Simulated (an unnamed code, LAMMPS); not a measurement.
# Molecular dynamics of glassy 80GeO2-20CaO (mol %) (98 atoms), part 2 of 3

Aim: follow glassy 80GeO2-20CaO (mol %) (98 atoms) for a short time with forces from DFT, then look at structure and electrons in the last frame.

unnamed code; Kohn-Sham DFT, PBE, PAW (set soft_2), plane waves.

The cell: 28 Ge, 7 Ca and 63 O. The quench rate of 50 K/ps is orders of magnitude faster than experiment. The network of bonds at the start is that of the classical potential that made the cell. Only the Γ point is sampled, in a cell whose shortest periodic width is 11 Å.

So far. Step 3 (Single point at the start): Neighbours are counted within 2.08 Å (O-Ge), 3.08 Å (O-Ca).

## (4) Dynamics at 900 K

A Langevin thermostat couples each atom to a heat bath, at the price of damped dynamics. The time step is 1.0 fs.

input.yaml reads:

```yaml
crystal:
  lattice:
    - [11.37166, 0.0, 0.0]
    - [0.0, 11.37166, 0.0]
    - [0.0, 0.0, 11.37166]
  atoms:
    [... the 98 atom lines of step 3 ...]
kpoints:
  mp_grid: { grid: [1, 1, 1] }
hamiltonian:
  xc: pbe
scf:
  occupations: { method: gaussian, width: 0.05 }
output:
  forces: true
md:
  timestep: 1.0
  n_steps: 160
  ensemble: nvt_langevin
  temperature: 900
  initial_velocities: maxwell_boltzmann
  seed: 6585
```

Started as:

```bash
> dft run input.yaml --threads 4 --pin off --max-ram 8192MiB --backend cpu --events-out ev --progress --plain --runs-dir out
```

Numbers of over 12 decimals in the logs are rounded to 6 here.

The program printed:

```text
Warning: md: disabling space-group detection — thermal motion breaks the input geometry's symmetry, so no spatial operation reduces the k-mesh or symmetrises the density; time reversal is kept, so that k and −k are solved as one point where they differ and the mesh holds both, and exact exchange and, on two spinor components, a DFT+U term hold to it where the run has them: [...]
[...]
Crystal: 98 atoms, lattice volume = 1470.522 Å³
Basis set: ecut = 420 eV, 28671 PW (Γ), exchange–correlation on 160×160×160 points (8 copies of the dense FFT grid, shifted against one another)
Bands: 518, of which v1, the nominal top of the filled ones, is band 420 counted from 1 (419 counted from 0)
Symmetry: 1 space group operations
k-points: 1
[...]
SCF iter   1: F=—  HF=-168728.848401 eV  |F-HF|=—  |Δ(HF+E_count)|=         —  Δρ=2.90e-3  dr2=1.66e-1  ethr=1.77e-3  ⟨swp⟩=6.0  Hψ=2035  notcnv=0  defer=77
[...]
SCF iter  10: F=-168728.841571 eV  HF=-168728.841571 eV  |F-HF|=1.63e-8  |Δ(HF+E_count)|=   8.58e-8  Δρ=1.24e-6  dr2=2.36e-8  ethr=1.17e-11  ⟨swp⟩=4.0  Hψ=1499  notcnv=0
SCF 1 converged in 10 iterations: F = -168728.841571 eV  dr2 = 2.36e-8
[...]
md step     0: t =     0.00 fs  T =   890.8 K  F+E_penalty+E_count = -168728.84157148 eV  E_kin = 11.284398 eV  (10 SCF iters)
[... from here on, the SCF cycles and remarks between the steps are left out ...]
md step     1: t =     1.00 fs  T =   906.3 K  F+E_penalty+E_count = -168728.81977800 eV  E_kin = 11.480754 eV  (9 SCF iters)
md step     2: t =     2.00 fs  T =   891.0 K  F+E_penalty+E_count = -168728.81632896 eV  E_kin = 11.286629 eV  (9 SCF iters)
md step     3: t =     3.00 fs  T =   880.4 K  F+E_penalty+E_count = -168728.85946171 eV  E_kin = 11.152372 eV  (9 SCF iters)
md step     4: t =     4.00 fs  T =   895.9 K  F+E_penalty+E_count = -168728.98100015 eV  E_kin = 11.349098 eV  (9 SCF iters)
md step     5: t =     5.00 fs  T =   910.4 K  F+E_penalty+E_count = -168729.19087350 eV  E_kin = 11.531936 eV  (6 SCF iters)
md step     6: t =     6.00 fs  T =   919.4 K  F+E_penalty+E_count = -168729.48278090 eV  E_kin = 11.646269 eV  (6 SCF iters)
md step     7: t =     7.00 fs  T =   925.2 K  F+E_penalty+E_count = -168729.82929972 eV  E_kin = 11.720374 eV  (6 SCF iters)
md step     8: t =     8.00 fs  T =   933.1 K  F+E_penalty+E_count = -168730.20700555 eV  E_kin = 11.820498 eV  (6 SCF iters)
md step     9: t =     9.00 fs  T =   976.7 K  F+E_penalty+E_count = -168730.59508903 eV  E_kin = 12.372904 eV  (6 SCF iters)
md step    10: t =    10.00 fs  T =  1002.8 K  F+E_penalty+E_count = -168730.96731051 eV  E_kin = 12.703012 eV  (9 SCF iters)
md step    11: t =    11.00 fs  T =   998.2 K  F+E_penalty+E_count = -168731.31488848 eV  E_kin = 12.644389 eV  (6 SCF iters)
md step    12: t =    12.00 fs  T =  1032.5 K  F+E_penalty+E_count = -168731.63258494 eV  E_kin = 13.079656 eV  (6 SCF iters)
md step    13: t =    13.00 fs  T =  1073.4 K  F+E_penalty+E_count = -168731.89344377 eV  E_kin = 13.596822 eV  (6 SCF iters)
md step    14: t =    14.00 fs  T =  1083.0 K  F+E_penalty+E_count = -168732.06943148 eV  E_kin = 13.718923 eV  (6 SCF iters)
md step    15: t =    15.00 fs  T =  1088.7 K  F+E_penalty+E_count = -168732.16176039 eV  E_kin = 13.790636 eV  (6 SCF iters)
md step    16: t =    16.00 fs  T =  1083.8 K  F+E_penalty+E_count = -168732.19148410 eV  E_kin = 13.729490 eV  (6 SCF iters)
md step    17: t =    17.00 fs  T =  1068.1 K  F+E_penalty+E_count = -168732.16301925 eV  E_kin = 13.530303 eV  (6 SCF iters)
md step    18: t =    18.00 fs  T =  1085.6 K  F+E_penalty+E_count = -168732.09255932 eV  E_kin = 13.751574 eV  (7 SCF iters)
md step    19: t =    19.00 fs  T =  1067.3 K  F+E_penalty+E_count = -168731.99046470 eV  E_kin = 13.520081 eV  (6 SCF iters)
md step    20: t =    20.00 fs  T =  1069.6 K  F+E_penalty+E_count = -168731.84850799 eV  E_kin = 13.548890 eV  (9 SCF iters)
md step    21: t =    21.00 fs  T =  1055.2 K  F+E_penalty+E_count = -168731.66139099 eV  E_kin = 13.366239 eV  (6 SCF iters)
md step    22: t =    22.00 fs  T =  1015.3 K  F+E_penalty+E_count = -168731.44820766 eV  E_kin = 12.861829 eV  (6 SCF iters)
md step    23: t =    23.00 fs  T =  1023.1 K  F+E_penalty+E_count = -168731.21813981 eV  E_kin = 12.959631 eV  (7 SCF iters)
[...]
md step   153: t =   153.00 fs  T =   809.8 K  F+E_penalty+E_count = -168729.41492345 eV  E_kin = 10.258625 eV  (7 SCF iters)
md step   154: t =   154.00 fs  T =   826.4 K  F+E_penalty+E_count = -168729.41026412 eV  E_kin = 10.468153 eV  (7 SCF iters)
md step   155: t =   155.00 fs  T =   824.1 K  F+E_penalty+E_count = -168729.41697170 eV  E_kin = 10.439791 eV  (7 SCF iters)
md step   156: t =   156.00 fs  T =   834.3 K  F+E_penalty+E_count = -168729.44233549 eV  E_kin = 10.568387 eV  (7 SCF iters)
md step   157: t =   157.00 fs  T =   858.8 K  F+E_penalty+E_count = -168729.49697056 eV  E_kin = 10.878475 eV  (7 SCF iters)
md step   158: t =   158.00 fs  T =   851.0 K  F+E_penalty+E_count = -168729.58352775 eV  E_kin = 10.780348 eV  (7 SCF iters)
md step   159: t =   159.00 fs  T =   875.5 K  F+E_penalty+E_count = -168729.69708999 eV  E_kin = 11.090379 eV  (7 SCF iters)
md step   160: t =   160.00 fs  T =   892.8 K  F+E_penalty+E_count = -168729.82712708 eV  E_kin = 11.309808 eV  (9 SCF iters)
SCF converged after 9 iterations
Free energy (F): -168729.827127 eV
[...]
Internal energy: -168729.827127 eV  (E = F + TS)
E sigma→0 (E₀):  -168729.827127 eV
Fermi energy:    5.271526 eV
[...]
--- Forces (eV/Å), atoms counted from 1 ---
  atom   1  Ge    -2.87023356    -0.37289017     1.32314717
  atom   2  Ge    -1.07670025    -0.51948735     0.51046473
  atom   3  Ge    -2.16554399    -0.96471567     1.98537546
  atom   4  Ge    -0.47254896     1.51115457     0.71672007
  atom   5  Ge    -0.74291929     1.21582540    -0.26824513
  atom   6  Ge    -1.09499140    -2.26289054     0.31200484
  atom   7  Ge     2.09204018     1.34552359    -1.69771213
  atom   8  Ge    -1.88980821    -1.48679652    -0.34757829
  atom   9  Ge     1.13638980     0.53348021    -0.34017404
  atom  10  Ge    -0.58610708     0.58754966     0.87823835
  atom  11  Ge    -0.01596649     1.51669114    -1.03395150
  atom  12  Ge     2.11272434    -0.02000918     1.96900319
  atom  13  Ge     0.07279647    -0.25428869    -1.97973555
  atom  14  Ge     2.87812922     2.72053505    -1.16305165
[...]
atom  97  O     -0.43589212    -0.10156388    -0.32530073
  atom  98  O     -0.06551191    -0.82720770    -0.67179184
  max |Σ_I F_I| component: 6.22e-5 eV/Å
--- MD trajectory: 160 steps, t = 0.0 → 160.0 fs ---
  final state: T = 892.8 K   F+E_penalty+E_count = -168729.82712708 eV   E_kin = 11.309808 eV
```

The job ended after 40 min (4 threads of Arm Neoverse V2, shared host; peak memory 2.5 GiB).

The program notes that it switched symmetry off.

Rows from the run:

```
time (fs)  T (K)  potential (meV/atom)
      0.0    891                   0.0
     11.0    998                 -25.2
     21.0   1055                 -28.8
     32.0    777                   1.9
     43.0    825                   4.1
     53.0    794                  -6.3
     64.0    896                 -12.8
     75.0    858                 -11.9
     85.0    820                 -14.7
     96.0    846                 -22.0
    107.0    803                 -11.0
    117.0    814                  -9.0
    128.0    757                  -9.3
    139.0    765                  -5.4
    149.0    791                  -6.7
    160.0    893                 -10.1
```

Mean square displacement from the first frame to the last: Ge 0.065 Å², Ca 0.083 Å², O 0.16 Å².

The mean square displacement by time lag:

```
time lag (fs)  Ca (Å²)  Ge (Å²)   O (Å²)
          1.0   3.9e-5   2.5e-5   1.4e-4
          4.0   6.2e-4   4.0e-4  0.00226
          7.0  0.00184  0.00118  0.00671
         10.0  0.00364  0.00232   0.0131
         14.0  0.00687  0.00431   0.0237
         17.0  0.00981  0.00606   0.0325
         20.0   0.0131  0.00799   0.0415
         24.0   0.0181   0.0107   0.0531
         27.0   0.0221   0.0129   0.0610
         30.0   0.0262   0.0150   0.0683
         33.0   0.0306   0.0172   0.0748
         37.0   0.0365   0.0201   0.0826
         40.0   0.0408   0.0222   0.0878
         43.0   0.0451   0.0243   0.0926
         47.0   0.0506   0.0269   0.0984
         50.0   0.0544   0.0289    0.102
         53.0   0.0581   0.0308    0.106
         56.0   0.0615   0.0326    0.109
         60.0   0.0656   0.0348    0.113
         63.0   0.0684   0.0364    0.115
         66.0   0.0708   0.0379    0.117
         70.0   0.0737   0.0398    0.120
         73.0   0.0754   0.0412    0.121
         76.0   0.0769   0.0424    0.122
         80.0   0.0783   0.0439    0.124
```

Over the second half of 160 fs the temperature averages 813 K with swings of 44 K r.m.s. From first frame to last O has the largest mean square displacement, 0.16 Å² at the end; the farthest move is 0.86 Å. The count of bonds goes from 152 in the first frame to 154 in the last, by one set of cutoffs: 0 pairs passed out of them and 2 came within. The run spans 0.16 ps, too short for its means to be equilibrium values.

## (5) Distances and neighbours late in the run

The g(r) is a mean over the second half; what follows it is taken at the last frame.

Bonds before and after, by the cutoffs listed below:

```
pair  bonds before  bonds after  mean before (Å)  mean after (Å)  spread before (Å)  spread after (Å)
O-Ge           115          115            1.743           1.814              0.082             0.100
O-Ca            37           39            2.436           2.422              0.181             0.228
```

Density 3.75 g/cm³, 15.01 Å³ an atom.

Mean of 15 frames. g(r), total and by pair (bins of 0.2 Å):

```
r (Å)  total   O-O  O-Ge  O-Ca  Ge-Ge  Ge-Ca  Ca-Ca
 1.60   0.47  0.00  1.28  0.00   0.00   0.00   0.00
 1.80   3.35  0.00  9.13  0.00   0.00   0.00   0.00
 2.00   0.47  0.00  1.19  0.38   0.00   0.00   0.00
 2.20   0.29  0.00  0.11  2.73   0.00   0.00   0.00
 2.40   0.44  0.23  0.04  3.57   0.00   0.00   0.00
 2.60   0.58  1.10  0.03  1.27   0.00   0.00   0.00
 2.80   1.25  2.72  0.17  0.77   0.00   0.05   0.00
 3.00   1.21  2.49  0.17  0.17   0.67   1.01   0.68
 3.20   1.10  1.39  0.44  0.50   2.92   1.87   1.38
 3.40   1.01  0.80  0.74  0.57   3.09   2.25   1.46
 3.60   0.79  0.71  0.81  0.69   0.54   1.84   2.57
 3.80   0.95  0.71  1.31  0.69   0.04   2.33   1.90
 4.00   1.02  0.77  1.37  0.93   0.70   1.21   1.69
 4.20   0.96  0.66  1.29  1.08   0.99   0.65   0.99
 4.40   1.15  0.72  1.72  1.36   0.74   0.75   1.11
 4.60   1.16  0.77  1.58  1.62   1.16   0.34   1.23
 4.80   0.97  0.94  1.08  1.14   0.94   0.04   0.00
 5.00   0.99  1.15  0.74  1.08   1.25   0.90   0.31
 5.20   1.09  1.27  0.78  1.09   1.42   1.45   0.36
 5.40   1.08  1.29  0.76  0.99   1.32   1.55   0.32
 5.60   0.99  1.25  0.69  0.93   1.08   0.94   0.76
```

Bonds by pair of elements; cutoffs follow the first minimum of g(r), held within bounds set by covalent radii, and pairs that aren't listed don't count as bonded:

```
pair A-B  cutoff (Å)  bonds  mean length (Å)  spread (Å)  shortest (Å)  B about A  A about B
    O-Ge        2.27    115             1.81         0.1          1.62       1.82       4.11
    O-Ca        3.02     39             2.42       0.228          1.99      0.619       5.57
```

How many atoms have how many bonded neighbours:

```
element  mean   2   3   4  5  6  7
     Ca  5.57   0   0   1  2  3  1
     Ge  4.11   0   0  25  3  0  0
      O  2.44  38  22   3  0  0  0
```

Bond angles (no mean is given where the spread exceeds 20°):

```
  angle  count  mean (°)  spread (°)
 O-Ge-O    180       109        13.8
 O-Ca-O     92         -           -
Ca-O-Ge     58       112        16.7
Ge-O-Ge     52       132          13
Ca-O-Ca     12       105        14.3
```

Oxygen atoms by the number of network formers (Si, P, Ge, B, Al, As, Ga) bound to them:

```
network formers bound to O  O atoms  per cent
                         0        0         0
                         1       11      17.5
                         2       52      82.5
```

Network units: each former by its oxygen neighbours and how many of them bridge to another former:

```
former  O neighbours  bridging O  atoms
    Ge             4           2      1
    Ge             4           3      8
    Ge             4           4     16
    Ge             5           4      1
    Ge             5           5      2
```

Bond length by coordination (bonds to H left out):

```
element  coordination  atoms  mean bond length (Å)
     Ca             4      1                  2.40
     Ca             5      2                  2.36
     Ca             6      3                  2.41
     Ca             7      1                  2.55
     Ge             4     25                   1.8
     Ge             5      3                  1.91
      O             2     38                  1.82
      O             3     22                  2.08
      O             4      3                  2.30
```

Rings of the network by King's shortest-path rule, up to 12 atoms, one path for each pair of neighbours; H, halogens, alkali and alkaline-earth atoms are left out, and the last column divides by all other atoms, bonded or not:

```
ring size (atoms)  rings  per network atom
                6      2             0.022
                8      3             0.033
               10      5             0.055
               12     14             0.154
```

For some of the pairs, g(r) has its first main peak near 2.9 Å (O-O), 1.8 Å (O-Ge), 2.3 Å (O-Ca) and 3.3 Å (Ge-Ge). With the cutoffs above, 43 % of Ca atoms have 6, 89 % of Ge atoms have 4 and 60 % of O atoms have 2 bonded neighbours. The O-Ge-O angle averages 109° with a spread of 14°. 82 % of the oxygens bridge two formers (Ge) and 18 % are non-bridging. The commonest Ge unit has 4 oxygens, 4 of them shared with other formers (16 of 28 atoms). Rings of 12 atoms are the most common (58 % of those counted); sizes run from 6 to 12, where the search stops.

(Continued in part 3 of 3.)

[Logs are printed without paths, hosts, clocks, repeated set-up lines and the standing remarks that a program may print on its own settings, such as how far it seeks lower states.]

[Hosts, paths, dates, database ids (printed as entryN), source tags and the programs' standing remarks are cut or masked in the printed files.]
